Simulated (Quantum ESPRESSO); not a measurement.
# Band extrema and thermoelectric coefficients of InP (6H polytype, cell built by hand), part 3 of 7

Wanted: the gap, valleys, effective masses and constant-relaxation-time transport of InP (6H polytype, cell built by hand).

Quantum ESPRESSO 7.5; DFT PBEsol, scalar-relativistic, plane waves, GBRV ultrasoft pseudopotentials.

So far, gap on the ground-state mesh (eV): step 2 (a first look on a coarse mesh) 0.591; step 3 (relaxing the structure) 0.620. The relaxed cell has a = 4.140, c = 20.316 Å (conventional setting).

### Step 4. Ground state

The self-consistent density of the unstrained cell, on which its band runs build.

Input file scf.in:

```
&control
   calculation = 'scf'
   prefix = 'x'
   outdir = './tmp'
   pseudo_dir = './pseudo'
   tprnfor = .true.
   tstress = .true.
/
&system
   ibrav = 0
   nat = 12
   ntyp = 2
   ecutwfc = 40.0
   ecutrho = 240.0
   occupations = 'fixed'
   nbnd = 56
/
&electrons
   conv_thr = 1.0d-12
   mixing_beta = 0.7
   electron_maxstep = 100
/
ATOMIC_SPECIES
 In    114.8180  In.upf
 P      30.9738  P.upf
CELL_PARAMETERS angstrom
     4.139915537    0.000000000    0.000000000
    -2.069957769    3.585272024    0.000000000
     0.000000000    0.000000000   20.316180135
ATOMIC_POSITIONS crystal
 In     0.000000000   0.000000000  -0.000012674
 In     0.333333333   0.666666667   0.166807125
 In     0.666666667   0.333333333   0.333276980
 In     0.000000000   0.000000000   0.499987326
 In     0.666666667   0.333333333   0.666807125
 In     0.333333333   0.666666667   0.833276980
 P      0.000000000   0.000000000   0.125203847
 P      0.333333333   0.666666667   0.291624052
 P      0.666666667   0.333333333   0.458100670
 P      0.000000000   0.000000000   0.625203847
 P      0.666666667   0.333333333   0.791624051
 P      0.333333333   0.666666667   0.958100670
K_POINTS automatic
 9 9 2 0 0 0
```

The run is started by

```console
> OMP_NUM_THREADS=1 mpirun -n 4 pw.x -nk 4 -in scf.in > scf.out
```

The program printed:

```text
[banner, memory and clock lines left out]
Program PWSCF v.7.5

     Message from routine setup:
     using ibrav=0 with symmetry is DISCOURAGED, use correct ibrav instead

     G-vector sticks info

     bravais-lattice index     =            0
     lattice parameter (alat)  =       7.8233  a.u.
     unit-cell volume          =    2034.9430 (a.u.)^3
     number of atoms/cell      =           12
     number of atomic types    =            2
     number of electrons       =       108.00
     number of Kohn-Sham states=           56
     kinetic-energy cutoff     =      40.0000  Ry
     charge density cutoff     =     240.0000  Ry
     scf convergence threshold =      1.0E-12
     mixing beta               =       0.7000
     number of iterations used =            8  plain     mixing
     Exchange-correlation= SLA  PW   PSX  PSC
                           (   1   4  10   8   0   0   0)

     celldm(1)=   7.823307  celldm(2)=   0.000000  celldm(3)=   0.000000
     celldm(4)=   0.000000  celldm(5)=   0.000000  celldm(6)=   0.000000

     crystal axes: (cart. coord. in units of alat)
               a(1) = (   1.000000   0.000000   0.000000 )
               a(2) = (  -0.500000   0.866025   0.000000 )
               a(3) = (   0.000000   0.000000   4.907390 )

     reciprocal axes: (cart. coord. in units 2 pi/alat)
               b(1) = (  1.000000  0.577350 -0.000000 )
               b(2) = (  0.000000  1.154701  0.000000 )
               b(3) = (  0.000000 -0.000000  0.203774 )

     PseudoPot. # 1 for In read from file:
     ./pseudo/In.upf
     Pseudo is Ultrasoft + core correction, Zval = 13.0
     Using radial grid of  889 points,  6 beta functions with:
                l(1) =   0
                l(2) =   0
                l(3) =   1
                l(4) =   1
                l(5) =   2
                l(6) =   2
     Q(r) pseudized with  6 coefficients,  rinner =    1.400   1.400   1.400
                                                       1.400   1.400

     PseudoPot. # 2 for P  read from file:
     ./pseudo/P.upf
     Pseudo is Ultrasoft + core correction, Zval =  5.0
     Using radial grid of  903 points,  6 beta functions with:
                l(1) =   0
                l(2) =   0
                l(3) =   1
                l(4) =   1
                l(5) =   2
                l(6) =   2
     Q(r) pseudized with  8 coefficients,  rinner =    1.300   1.300   1.300
                                                       1.300   1.300

     atomic species   valence    mass     pseudopotential
     In               13.00   114.81800     In( 1.00)
     P                 5.00    30.97380     P ( 1.00)

     12 Sym. Ops. (no inversion) found ( 6 have fractional translation)

   Cartesian axes

     site n.     atom                  positions (alat units)
         1        In     tau(   1) = (   0.0000000   0.0000000  -0.0000622  )
         2        In     tau(   2) = (  -0.0000000   0.5773503   0.8185876  )
         3        In     tau(   3) = (   0.5000000   0.2886751   1.6355201  )
         4        In     tau(   4) = (   0.0000000   0.0000000   2.4536328  )
         5        In     tau(   5) = (   0.5000000   0.2886751   3.2722826  )
         6        In     tau(   6) = (  -0.0000000   0.5773503   4.0892151  )
         7        P      tau(   7) = (   0.0000000   0.0000000   0.6144241  )
         8        P      tau(   8) = (  -0.0000000   0.5773503   1.4311130  )
         9        P      tau(   9) = (   0.5000000   0.2886751   2.2480787  )
        10        P      tau(  10) = (   0.0000000   0.0000000   3.0681191  )
        11        P      tau(  11) = (   0.5000000   0.2886751   3.8848080  )
        12        P      tau(  12) = (  -0.0000000   0.5773503   4.7017737  )

     number of k points=    24
                       cart. coord. in units 2pi/alat
        k(    1) = (   0.0000000   0.0000000   0.0000000), wk =   0.0123457
        k(    2) = (   0.0000000   0.0000000  -0.1018872), wk =   0.0123457
        k(    3) = (   0.0000000   0.1283001   0.0000000), wk =   0.0740741
        k(    4) = (   0.0000000   0.1283001  -0.1018872), wk =   0.0740741
        k(    5) = (   0.0000000   0.2566001   0.0000000), wk =   0.0740741
        k(    6) = (   0.0000000   0.2566001  -0.1018872), wk =   0.0740741
        k(    7) = (   0.0000000   0.3849002   0.0000000), wk =   0.0740741
        k(    8) = (   0.0000000   0.3849002  -0.1018872), wk =   0.0740741
        k(    9) = (   0.0000000   0.5132002   0.0000000), wk =   0.0740741
        k(   10) = (   0.0000000   0.5132002  -0.1018872), wk =   0.0740741
        k(   11) = (   0.1111111   0.1924501   0.0000000), wk =   0.0740741
        k(   12) = (   0.1111111   0.1924501  -0.1018872), wk =   0.0740741
        k(   13) = (   0.1111111   0.3207501   0.0000000), wk =   0.1481481
        k(   14) = (   0.1111111   0.3207501  -0.1018872), wk =   0.1481481
        k(   15) = (   0.1111111   0.4490502   0.0000000), wk =   0.1481481
        k(   16) = (   0.1111111   0.4490502  -0.1018872), wk =   0.1481481
        k(   17) = (   0.1111111   0.5773503   0.0000000), wk =   0.0740741
        k(   18) = (   0.1111111   0.5773503  -0.1018872), wk =   0.0740741
        k(   19) = (   0.2222222   0.3849002   0.0000000), wk =   0.0740741
        k(   20) = (   0.2222222   0.3849002  -0.1018872), wk =   0.0740741
        k(   21) = (   0.2222222   0.5132002   0.0000000), wk =   0.1481481
        k(   22) = (   0.2222222   0.5132002  -0.1018872), wk =   0.1481481
        k(   23) = (   0.3333333   0.5773503   0.0000000), wk =   0.0246914
        k(   24) = (   0.3333333   0.5773503  -0.1018872), wk =   0.0246914

     Dense  grid:   127851 G-vectors     FFT dimensions: (  40,  40, 192)

     Smooth grid:    69587 G-vectors     FFT dimensions: (  32,  32, 160)

     Initial potential from superposition of free atoms

     starting charge      98.9991, renormalised to     108.0000
     Starting wfcs are   78 randomized atomic wfcs

     per-process dynamical memory:   141.0 Mb

     Self-consistent Calculation

     iteration #  1     ecut=    40.00 Ry     beta= 0.70
     Davidson diagonalization with overlap
     ethr =  1.00E-02,  avg # of iterations =  3.0

     total energy              =    -884.77404372 Ry
     estimated scf accuracy    <      14.90697632 Ry

     iteration #  2     ecut=    40.00 Ry     beta= 0.70
     Davidson diagonalization with overlap
     ethr =  1.00E-02,  avg # of iterations =  2.4

     total energy              =    -890.72724215 Ry
     estimated scf accuracy    <       7.75909198 Ry

     iteration #  3     ecut=    40.00 Ry     beta= 0.70
[...]
ethr =  6.49E-10,  avg # of iterations =  5.0

     total energy              =    -892.16006491 Ry
     estimated scf accuracy    <       0.00000009 Ry

     iteration # 12     ecut=    40.00 Ry     beta= 0.70
     Davidson diagonalization with overlap
     ethr =  7.96E-11,  avg # of iterations =  2.6

     total energy              =    -892.16006491 Ry
     estimated scf accuracy    <       0.00000002 Ry

     iteration # 13     ecut=    40.00 Ry     beta= 0.70
     Davidson diagonalization with overlap
     ethr =  2.12E-11,  avg # of iterations =  4.8

     total energy              =    -892.16006492 Ry
     estimated scf accuracy    <          2.4E-09 Ry

     iteration # 14     ecut=    40.00 Ry     beta= 0.70
     Davidson diagonalization with overlap
     ethr =  2.18E-12,  avg # of iterations =  3.8

     total energy              =    -892.16006492 Ry
     estimated scf accuracy    <          1.1E-09 Ry

     iteration # 15     ecut=    40.00 Ry     beta= 0.70
     Davidson diagonalization with overlap
     ethr =  1.03E-12,  avg # of iterations =  3.4

     total energy              =    -892.16006492 Ry
     estimated scf accuracy    <          2.4E-10 Ry

     iteration # 16     ecut=    40.00 Ry     beta= 0.70
     Davidson diagonalization with overlap
     ethr =  2.25E-13,  avg # of iterations =  3.5

     total energy              =    -892.16006492 Ry
     estimated scf accuracy    <          3.0E-11 Ry

     iteration # 17     ecut=    40.00 Ry     beta= 0.70
     Davidson diagonalization with overlap
     ethr =  1.00E-13,  avg # of iterations =  3.1

     total energy              =    -892.16006492 Ry
     estimated scf accuracy    <          1.4E-11 Ry

     iteration # 18     ecut=    40.00 Ry     beta= 0.70
     Davidson diagonalization with overlap
     ethr =  1.00E-13,  avg # of iterations =  1.0

     total energy              =    -892.16006492 Ry
     estimated scf accuracy    <          5.8E-12 Ry

     iteration # 19     ecut=    40.00 Ry     beta= 0.70
     Davidson diagonalization with overlap
     ethr =  1.00E-13,  avg # of iterations =  1.0

     End of self-consistent calculation

          k = 0.0000 0.0000 0.0000 (  8663 PWs)   bands (ev):

    -7.3809  -7.3538  -7.3494  -7.2933  -7.2869  -7.2572  -7.2560  -7.2560
    -7.2509  -7.2509  -7.2394  -7.2394  -7.2314  -7.2314  -7.2238  -7.2238
    -7.2209  -7.2209  -7.1084  -7.1084  -7.1084  -7.1084  -7.1029  -7.1029
    -7.1003  -7.1003  -7.0884  -7.0884  -7.0856  -7.0856  -4.6652  -4.3519
    -4.3446  -3.5298  -3.5203  -2.9041   1.0899   2.2698   2.2815   4.6631
     4.6783   5.9074   5.9074   6.1070   6.1070   6.1246   6.1246   6.5976
     6.5976   6.6248   6.6248   6.8849   6.9232   6.9232   7.5431   8.2217

          k = 0.0000 0.0000-0.1019 (  8670 PWs)   bands (ev):

    -7.3733  -7.3733  -7.3216  -7.3216  -7.2661  -7.2661  -7.2539  -7.2539
    -7.2539  -7.2539  -7.2353  -7.2353  -7.2353  -7.2353  -7.2220  -7.2220
    -7.2220  -7.2220  -7.1083  -7.1083  -7.1083  -7.1083  -7.1018  -7.1018
    -7.1018  -7.1018  -7.0869  -7.0869  -7.0869  -7.0869  -4.5843  -4.5843
    -3.9789  -3.9789  -3.0968  -3.0968   1.4256   1.4256   3.4077   3.4077
     5.9463   5.9463   5.9612   5.9612   5.9612   5.9612   6.3473   6.3473
     6.3473   6.3473   6.8336   6.8336   6.8336   6.8336   8.2351   8.2357

          k = 0.0000 0.1283 0.0000 (  8659 PWs)   bands (ev):

    -7.3854  -7.3616  -7.3580  -7.3080  -7.3029  -7.2710  -7.2516  -7.2498
    -7.2441  -7.2397  -7.2345  -7.2326  -7.2257  -7.2234  -7.2182  -7.2161
[...]
k = 0.0000 0.1283-0.1019 (  8664 PWs)   bands (ev):

[...]
k = 0.0000 0.2566 0.0000 (  8684 PWs)   bands (ev):

[...]
k = 0.0000 0.2566-0.1019 (  8672 PWs)   bands (ev):

[...]
k = 0.0000 0.3849 0.0000 (  8684 PWs)   bands (ev):

[...]
k = 0.0000 0.3849-0.1019 (  8674 PWs)   bands (ev):

[...]
k = 0.0000 0.5132 0.0000 (  8698 PWs)   bands (ev):

[...]
k = 0.0000 0.5132-0.1019 (  8698 PWs)   bands (ev):

[...]
k = 0.1111 0.1925 0.0000 (  8678 PWs)   bands (ev):

[...]
k = 0.1111 0.1925-0.1019 (  8654 PWs)   bands (ev):

[...]
k = 0.1111 0.3208 0.0000 (  8690 PWs)   bands (ev):

[...]
k = 0.1111 0.3208-0.1019 (  8672 PWs)   bands (ev):

[...]
k = 0.1111 0.4491 0.0000 (  8691 PWs)   bands (ev):

[...]
k = 0.1111 0.4491-0.1019 (  8694 PWs)   bands (ev):

[...]
k = 0.1111 0.5774 0.0000 (  8696 PWs)   bands (ev):

[...]
k = 0.1111 0.5774-0.1019 (  8722 PWs)   bands (ev):

[...]
k = 0.2222 0.3849 0.0000 (  8694 PWs)   bands (ev):

[...]
k = 0.2222 0.3849-0.1019 (  8692 PWs)   bands (ev):

[...]
k = 0.2222 0.5132 0.0000 (  8721 PWs)   bands (ev):

[...]
k = 0.2222 0.5132-0.1019 (  8728 PWs)   bands (ev):

[...]
k = 0.3333 0.5774 0.0000 (  8742 PWs)   bands (ev):

[...]
4.6319   4.6319   4.7886   5.2062   5.2634   5.2634   9.4015   9.4175

          k = 0.3333 0.5774-0.1019 (  8736 PWs)   bands (ev):

    -7.4078  -7.4078  -7.4060  -7.4060  -7.3985  -7.3985  -7.2100  -7.2100
    -7.2032  -7.2032  -7.1898  -7.1898  -7.1807  -7.1807  -7.1745  -7.1745
    -7.1724  -7.1724  -7.1214  -7.1214  -7.1183  -7.1183  -7.1088  -7.1088
    -7.1022  -7.1022  -7.0890  -7.0890  -7.0874  -7.0874  -2.4001  -2.4001
    -2.3800  -2.3800  -2.3725  -2.3725   1.2484   1.2484   1.3417   1.3417
     1.4621   1.4621   3.2743   3.2743   3.5750   3.5750   3.9242   3.9242
     4.7661   4.7661   5.0113   5.0113   5.1782   5.1782   9.7474   9.7475

     highest occupied, lowest unoccupied level (ev):     6.9232    7.5431

!    total energy              =    -892.16006492 Ry
     estimated scf accuracy    <          6.7E-13 Ry

     The total energy is the sum of the following terms:
     one-electron contribution =    -334.12451575 Ry
     hartree contribution      =     240.10725783 Ry
     xc contribution           =    -259.73547171 Ry
     ewald contribution        =    -538.40733528 Ry

     convergence has been achieved in  19 iterations

     Forces acting on atoms (cartesian axes, Ry/au):

     atom    1 type  1   force =    -0.00000000   -0.00000000    0.00000222
     atom    2 type  1   force =     0.00000000    0.00000000    0.00000291
     atom    3 type  1   force =     0.00000000    0.00000000    0.00001468
     atom    4 type  1   force =     0.00000000    0.00000000    0.00000222
     atom    5 type  1   force =    -0.00000000    0.00000000    0.00000291
     atom    6 type  1   force =    -0.00000000   -0.00000000    0.00001468
     atom    7 type  2   force =     0.00000000    0.00000000   -0.00001380
     atom    8 type  2   force =     0.00000000    0.00000000   -0.00000963
     atom    9 type  2   force =     0.00000000    0.00000000    0.00000362
     atom   10 type  2   force =     0.00000000   -0.00000000   -0.00001380
     atom   11 type  2   force =    -0.00000000   -0.00000000   -0.00000963
     atom   12 type  2   force =     0.00000000    0.00000000    0.00000362

     Total force =     0.000032     Total SCF correction =     0.000004
     SCF correction compared to forces is large: reduce conv_thr to get better values

     Computing stress (Cartesian axis) and pressure

          total   stress  (Ry/bohr**3)                   (kbar)     P=        0.13
   0.00000093   0.00000000   0.00000000            0.14        0.00        0.00
   0.00000000   0.00000093   0.00000000            0.00        0.14        0.00
   0.00000000   0.00000000   0.00000086            0.00        0.00        0.13

     XML data file, charge density, pseudopotentials, collected wavefunctions
```

It took 2.6 min on 4 MPI ranks of Arm Neoverse V1, shared host; peak memory 0.31 GiB.

At this level the gap is 0.62 eV on the k-mesh of the self-consistent run, which can miss the band edges.

(Continued in part 4 of 7.)

[Launcher and loader lines and one remark on files are left out of these logs.]

[Logs are printed without paths, hosts, clocks, repeated set-up lines and the standing remarks that a program may print on its own settings, such as how far it seeks lower states.]

[Hosts, paths, dates, database ids (printed as entryN), source tags and the programs' standing remarks are cut or masked in the printed files.]
